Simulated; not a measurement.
# Simulated STM of Ta(100)-p(2x2)-F, top site, part 2 of 2

What would an STM show on Ta(100)-p(2x2)-F, top site at several biases?

Plane-wave DFT, PBE, built-in PAW (the session's first sound run).

So far, work function, upper face (eV): step 2 (relaxation) 4.34.

## 3. Band densities for the images (continued)

Band density in the ca plane at fractional y = 0.000, with atoms of Ta and F within 0.2 Å of it.

Ten steps, logarithmic in the rise over the least value, from '0' (0.00 × 1e-2 Å⁻³) to '9' (1.39 × 1e-2 Å⁻³), each cell a mean:
```
99998656788887666788885389510000000000000000
98887666777777777887886245310000000000000000
66777666666667777776665212100000000000000000
55666666665566666554554210000000000000000000
55655556665556655444554310000000000000000000
55555455665555555544554320000000000000000000
67665445666665456765765321000000000000000000
88886445677875446887875321000000000000000000
87897434566664345777764310000000000000000000
88887434677775446887864311000000000000000000
77775445676775456776875321000000000000000000
56655455665555555655665321000000000000000000
55555456665555555444554310000000000000000000
45666556665566665544554210000000000000000000
56777666665666766665554200000000000000000000
87887666676777777786775224210000000000000000
99898656788887667898886278410000000000000000
98998656787777666677885389510000000000000000
```
Columns run along c (16.0 Å, from fractional 0.31 to 0.93 of the cell), rows up along a (6.6 Å). Atoms in or near the plane, at fractional coordinates: Ta at (0.33, 0.00), Ta at (0.33, 0.50), Ta at (0.46, 0.00), Ta at (0.46, 0.50), Ta at (0.59, 0.00), Ta at (0.58, 0.50), F at (0.66, 0.00).

Band density in the ca plane at fractional y = 0.000, with atoms of Ta and F within 0.2 Å of it.

Values in units of 1e-2 Å⁻³, 10 rows by 16 columns, each cell a mean:
```
5.5 5.3 1.8 4.5 3.8 2.6 3.1 4.6 0.9 1.3 0.0 0.0 0.0 0.0 0.0 0.0
2.0 2.0 1.7 2.1 2.5 2.3 2.2 2.1 0.3 0.1 0.0 0.0 0.0 0.0 0.0 0.0
1.2 1.3 1.4 2.0 1.9 1.3 1.2 1.2 0.4 0.0 0.0 0.0 0.0 0.0 0.0 0.0
3.0 2.7 1.5 2.4 2.0 1.2 2.2 2.2 0.6 0.1 0.0 0.0 0.0 0.0 0.0 0.0
5.3 4.8 1.0 2.7 2.4 0.9 3.5 3.4 0.6 0.1 0.0 0.0 0.0 0.0 0.0 0.0
5.4 4.4 1.2 3.1 2.7 1.0 3.8 3.6 0.6 0.1 0.0 0.0 0.0 0.0 0.0 0.0
2.0 2.0 1.5 2.1 1.8 1.2 1.5 1.6 0.5 0.1 0.0 0.0 0.0 0.0 0.0 0.0
1.2 1.3 1.4 1.9 2.0 1.5 1.3 1.3 0.3 0.0 0.0 0.0 0.0 0.0 0.0 0.0
3.0 2.6 1.8 2.6 2.9 2.5 2.7 2.9 0.4 0.2 0.0 0.0 0.0 0.0 0.0 0.0
5.7 6.5 1.6 4.5 3.4 2.4 2.7 4.5 1.3 2.0 0.0 0.0 0.0 0.0 0.0 0.0
```
Columns run along c (16.0 Å, from fractional 0.31 to 0.93 of the cell), rows up along a (6.6 Å). Atoms in or near the plane, at fractional coordinates: Ta at (0.33, 0.00), Ta at (0.33, 0.50), Ta at (0.46, 0.00), Ta at (0.46, 0.50), Ta at (0.59, 0.00), Ta at (0.58, 0.50), F at (0.66, 0.00).

Band density in the ca plane at fractional y = 0.000, with atoms of Ta and F within 0.2 Å of it.

Ten steps, logarithmic in the rise over the least value, from '0' (0.00 Å⁻³) to '9' (0.18 Å⁻³), each cell a mean:
```
98998766799987777778985378520000000000000000
89887767898888777788885244310000000000000000
77776667776777777777764211100000000000000000
66666567776677766666654210000000000000000000
66665567776666666666654321000000000000000000
67776667776677666666655321000000000000000000
88887767787777777877775421000000000000000000
99998766788987778988986431000000000000000000
98998765688876678988987532100000000000000000
99998766788986678988987531100000000000000000
99887767788887778888876431000000000000000000
77777667777777667766665421000000000000000000
66666567776666666666654321000000000000000000
66665567776667666666654310000000000000000000
67766667776677776777654210000000000000000000
88887767887887777788874223200000000000000000
99998766899987777788985266410000000000000000
98999765798876777777885488620000000000000000
```
Columns run along c (16.0 Å, from fractional 0.31 to 0.93 of the cell), rows up along a (6.6 Å). Atoms in or near the plane, at fractional coordinates: Ta at (0.33, 0.00), Ta at (0.33, 0.50), Ta at (0.46, 0.00), Ta at (0.46, 0.50), Ta at (0.59, 0.00), Ta at (0.58, 0.50), F at (0.66, 0.00).

By hand: a state at energy E under a flat barrier decays with κ = 0.512 √(barrier in eV) Å⁻¹. For the window at +0.1 V the mean barrier is 4.36 − (+0.05) = 4.31 eV, so κ = 1.06 Å⁻¹ for states at the zone centre; the fit gives 1.10 Å⁻¹. It is larger, as for states with momentum along the surface, which decay faster.

Over the biases and setpoints the corrugation runs from 0.067 to 0.45 Å.

## 4. Varying the input

A run with a changed input: it repeats the earlier run that gave the images with kpoints.mp_grid.grid from [10, 10, 1] to [3, 3, 1]; its output block differs too.

input.yaml

```yaml
crystal:
  lattice:
    - [6.62, 0.0, 0.0]
    - [0.0, 6.62, 0.0]
    - [0.0, 0.0, 25.9349548592]
  atoms:
    - { symbol: Ta, position: [0.0, 0.0, 0.3277430035] }
    - { symbol: Ta, position: [0.0, 0.5, 0.3277430035] }
    - { symbol: Ta, position: [0.5, 0.0, 0.3277430035] }
    - { symbol: Ta, position: [0.5, 0.5, 0.3277430035] }
    - { symbol: Ta, position: [0.25, 0.25, 0.3915564941] }
    - { symbol: Ta, position: [0.25, 0.75, 0.3915564941] }
    - { symbol: Ta, position: [0.75, 0.25, 0.3915564941] }
    - { symbol: Ta, position: [0.75, 0.75, 0.3915564941] }
    - { symbol: Ta, position: [0.0, 0.0, 0.4554989284] }
    - { symbol: Ta, position: [0.0, 0.5, 0.4560992738] }
    - { symbol: Ta, position: [0.5, 0.0, 0.4560992738] }
    - { symbol: Ta, position: [0.5, 0.5, 0.455597474] }
    - { symbol: Ta, position: [0.2479681534, 0.2479681534, 0.5213234563] }
    - { symbol: Ta, position: [0.2479681534, 0.7520318466, 0.5213234563] }
    - { symbol: Ta, position: [0.7520318466, 0.2479681534, 0.5213234563] }
    - { symbol: Ta, position: [0.7520318466, 0.7520318466, 0.5213234563] }
    - { symbol: Ta, position: [0.0, 0.0, 0.5862891472] }
    - { symbol: Ta, position: [0.0, 0.5, 0.5758805558] }
    - { symbol: Ta, position: [0.5, 0.0, 0.5758805558] }
    - { symbol: Ta, position: [0.5, 0.5, 0.5742986753] }
    - { symbol: F, position: [0.0, 0.0, 0.659984031] }
kpoints:
  mp_grid: { grid: [3, 3, 1] }
hamiltonian:
  xc: pbe
scf:
  occupations: { method: fermi_dirac, width: 0.05 }
  convergence: { dr2_threshold: 1.0e-09 }
  n_extra_bands: 39
efield:
  axis: 3
  dipole_correction: true
  ramp_position: 0.97
  ramp_width: 0.06
output:
  band_densities: [{ e_range: [-0.5, 0] }, { e_range: [0, 0.5] }]
  write_potential: true
  write_density: true
  volumetric_format: npy
basis:
  ecutwfc: "600 eV"
```

Launch:

```bash
$ dft run input.yaml --threads 4 --pin off --max-ram 6144MiB --backend cpu --events-out ev --progress --plain --runs-dir out
```

Elapsed: 92 s, on 4 threads of Arm Neoverse N1, shared host; peak memory 4.2 GiB.

```
                                      quantity  this run  earlier run  difference
                work function, upper face (eV)     4.381        4.357       0.024
                work function, lower face (eV)     4.019        4.023     -0.0040
                 dipole along the normal (e·Å)  -0.08754     -0.08082     -0.0067
                decay constant at -0.5 V (Å⁻¹)     1.156        1.167      -0.011
corrugation at -0.5 V, setpoint from 2.5 Å (Å)    0.4067       0.4452      -0.038
                decay constant at +0.5 V (Å⁻¹)     1.066        1.066      1.7e-4
corrugation at +0.5 V, setpoint from 2.5 Å (Å)    0.3857       0.4450      -0.059
```

What moves beyond 0.01 in its unit (for the dipole 0.5 % and 5e-5 e·Å, for corrugations under 0.1 Å a tenth of their size): dipole along the normal (-0.00673 e·Å), corrugation at +0.5 V, setpoint from 2.5 Å (-0.0593 Å), corrugation at -0.5 V, setpoint from 2.5 Å (-0.0385 Å), work function, upper face (+0.0238 eV) and decay constant at -0.5 V (-0.0111 Å⁻¹).

The change shows in the results, which are not taken further.

## 5. The same run with other settings

Another changed input: it repeats the earlier run that gave the images with scf.mixing.algorithm to anderson, scf.mixing.beta to 0.3, scf.mixing.ndim to 2 and scf.initial_density.chi_scale to 0.1; its output block differs too.

input.yaml, as its differences from that of step 4:

```diff
@@ -28,3 +28,3 @@
 kpoints:
-  mp_grid: { grid: [3, 3, 1] }
+  mp_grid: { grid: [10, 10, 1] }
 hamiltonian:
@@ -35,2 +35,4 @@
   n_extra_bands: 39
+  mixing: { algorithm: anderson, beta: 0.3, ndim: 2 }
+  initial_density: { chi_scale: 0.1 }
 efield:
```

Elapsed: 2.7 h, on 4 threads; peak memory 5 GiB.

Numbers from this step:

```yaml
dipole_along_the_normal: -0.08080 e·Å
step_between_the_vacuum_levels: 0.3336 eV
```

Tip height over the top atom over a1 and a2. Constant current at the density 5.255e-06 e/Å^3, sample bias -0.5 V.

Values in Å, 12 rows by 16 columns, each cell a mean:
```
2.49 2.46 2.39 2.32 2.32 2.36 2.41 2.44 2.45 2.43 2.39 2.34 2.31 2.35 2.42 2.48
2.39 2.37 2.34 2.33 2.37 2.42 2.47 2.50 2.51 2.49 2.45 2.40 2.35 2.33 2.35 2.38
2.31 2.32 2.34 2.39 2.45 2.51 2.56 2.58 2.59 2.57 2.54 2.48 2.42 2.36 2.33 2.31
2.33 2.35 2.40 2.47 2.53 2.59 2.63 2.66 2.66 2.65 2.61 2.57 2.50 2.44 2.38 2.34
2.40 2.42 2.47 2.53 2.60 2.65 2.69 2.71 2.72 2.70 2.67 2.63 2.57 2.50 2.45 2.41
2.43 2.45 2.50 2.56 2.62 2.67 2.71 2.73 2.74 2.73 2.70 2.65 2.60 2.54 2.48 2.44
2.42 2.44 2.49 2.56 2.61 2.67 2.71 2.73 2.73 2.72 2.69 2.65 2.59 2.53 2.47 2.43
2.37 2.39 2.44 2.51 2.57 2.62 2.67 2.69 2.70 2.68 2.65 2.61 2.55 2.48 2.42 2.38
2.31 2.33 2.37 2.43 2.49 2.55 2.60 2.63 2.63 2.62 2.58 2.53 2.47 2.40 2.35 2.32
2.34 2.33 2.33 2.36 2.41 2.47 2.52 2.55 2.55 2.54 2.50 2.44 2.39 2.34 2.33 2.33
2.44 2.41 2.36 2.32 2.34 2.39 2.44 2.47 2.48 2.46 2.42 2.37 2.33 2.33 2.38 2.43
2.51 2.48 2.40 2.32 2.31 2.35 2.40 2.43 2.43 2.42 2.37 2.33 2.30 2.35 2.43 2.50
```
Columns: a1 from 0 to 0.963; rows upwards: a2 from 0 to 0.963.

Tip height over the top atom over a1 and a2. Constant current at the density 1.147e-05 e/Å^3, sample bias +0.5 V.

Values in Å, 12 rows by 16 columns, each cell a mean:
```
2.29 2.29 2.28 2.30 2.35 2.41 2.46 2.49 2.49 2.48 2.44 2.39 2.33 2.29 2.28 2.29
2.28 2.28 2.30 2.34 2.40 2.45 2.50 2.53 2.54 2.52 2.48 2.43 2.37 2.32 2.29 2.28
2.31 2.33 2.35 2.41 2.47 2.52 2.57 2.59 2.60 2.58 2.55 2.50 2.44 2.38 2.34 2.32
2.38 2.40 2.43 2.49 2.54 2.59 2.63 2.65 2.66 2.64 2.61 2.57 2.52 2.46 2.42 2.39
2.45 2.47 2.50 2.55 2.60 2.64 2.68 2.70 2.70 2.69 2.66 2.63 2.58 2.53 2.49 2.46
2.48 2.50 2.53 2.58 2.62 2.66 2.70 2.71 2.72 2.71 2.68 2.65 2.61 2.56 2.52 2.49
2.47 2.49 2.52 2.57 2.62 2.66 2.69 2.71 2.71 2.70 2.68 2.64 2.60 2.55 2.51 2.48
2.43 2.44 2.48 2.53 2.58 2.62 2.66 2.68 2.68 2.67 2.64 2.60 2.56 2.50 2.46 2.43
2.35 2.37 2.40 2.45 2.51 2.56 2.60 2.63 2.63 2.62 2.58 2.54 2.48 2.43 2.38 2.36
2.29 2.30 2.32 2.37 2.43 2.49 2.54 2.56 2.57 2.56 2.52 2.47 2.41 2.35 2.31 2.30
2.28 2.28 2.29 2.32 2.37 2.43 2.48 2.51 2.51 2.50 2.46 2.41 2.35 2.30 2.28 2.28
2.30 2.29 2.28 2.30 2.35 2.40 2.45 2.48 2.48 2.47 2.43 2.38 2.32 2.29 2.28 2.29
```
Columns: a1 from 0 to 0.963; rows upwards: a2 from 0 to 0.963.

```
                                      quantity  this run  earlier run  difference
                work function, upper face (eV)     4.357        4.357     -3.4e-5
                work function, lower face (eV)     4.023        4.023      4.8e-5
                 dipole along the normal (e·Å)  -0.08080     -0.08082      2.0e-5
                decay constant at -0.5 V (Å⁻¹)     1.167        1.167     -5.9e-5
corrugation at -0.5 V, setpoint from 2.5 Å (Å)    0.4452       0.4452      2.4e-6
                decay constant at +0.5 V (Å⁻¹)     1.066        1.066     -4.7e-5
corrugation at +0.5 V, setpoint from 2.5 Å (Å)    0.4450       0.4450      2.9e-6
```

Nothing in the table moves by 0.01 in its unit (for the dipole 0.5 % and 5e-5 e·Å). The run took 46 SCF cycles against 12.

## 6. Results

| Property | Result |
| --- | --- |
| work function | 4.36 eV |
| filled states, sample bias -0.1 V, setpoint the mean density at 2.5 Å | corrugation 0.36 Å, highest over Ta |
| filled states, sample bias -0.1 V, setpoint the mean density at 4 Å | corrugation 0.26 Å, highest over Ta |
| filled states, sample bias -0.5 V, setpoint the mean density at 2.5 Å | corrugation 0.45 Å, highest over Ta |
| filled states, sample bias -0.5 V, setpoint the mean density at 4 Å | corrugation 0.33 Å, highest over Ta |
| filled states, sample bias -1 V, setpoint the mean density at 2.5 Å | corrugation 0.41 Å, highest over Ta |
| filled states, sample bias -1 V, setpoint the mean density at 4 Å | corrugation 0.32 Å, highest over Ta |
| empty states, sample bias +0.1 V, setpoint the mean density at 2.5 Å | corrugation 0.13 Å, highest over F |
| empty states, sample bias +0.1 V, setpoint the mean density at 4 Å | corrugation 0.067 Å, highest over Ta |
| empty states, sample bias +0.5 V, setpoint the mean density at 2.5 Å | corrugation 0.45 Å, highest over Ta |
| empty states, sample bias +0.5 V, setpoint the mean density at 4 Å | corrugation 0.34 Å, highest over Ta |
| empty states, sample bias +1 V, setpoint the mean density at 2.5 Å | corrugation 0.34 Å, highest over Ta |
| empty states, sample bias +1 V, setpoint the mean density at 4 Å | corrugation 0.22 Å, highest over Ta |

What this shows: The bright spots lie over Ta in the filled states and over F or, by bias and height, over Ta in the empty states, with corrugations from 0.067 to 0.45 Å. Between 3 and 5 Å the density falls as exp(−2κz) with κ from 1.02 to 1.20 Å⁻¹, so the current drops by a factor of 7.7 to 11 per ångström. Windows of 0.1 eV or less hold few states of the mesh, so their images are sensitive to sampling. The Tersoff-Hamann model takes an s-wave tip and leaves out forces between tip and sample. Images nearer than 3 Å are at the edge of what it can describe. The in-plane cell was held at the value typed in, not relaxed. Spin-orbit coupling is left out, which matters for the bands of elements this heavy.

[Logs are printed without paths, hosts, clocks, repeated set-up lines and the standing remarks that a program may print on its own settings, such as how far it seeks lower states.]

[Hosts, paths, dates, database ids (printed as entryN), source tags and the programs' standing remarks are cut or masked in the printed files.]
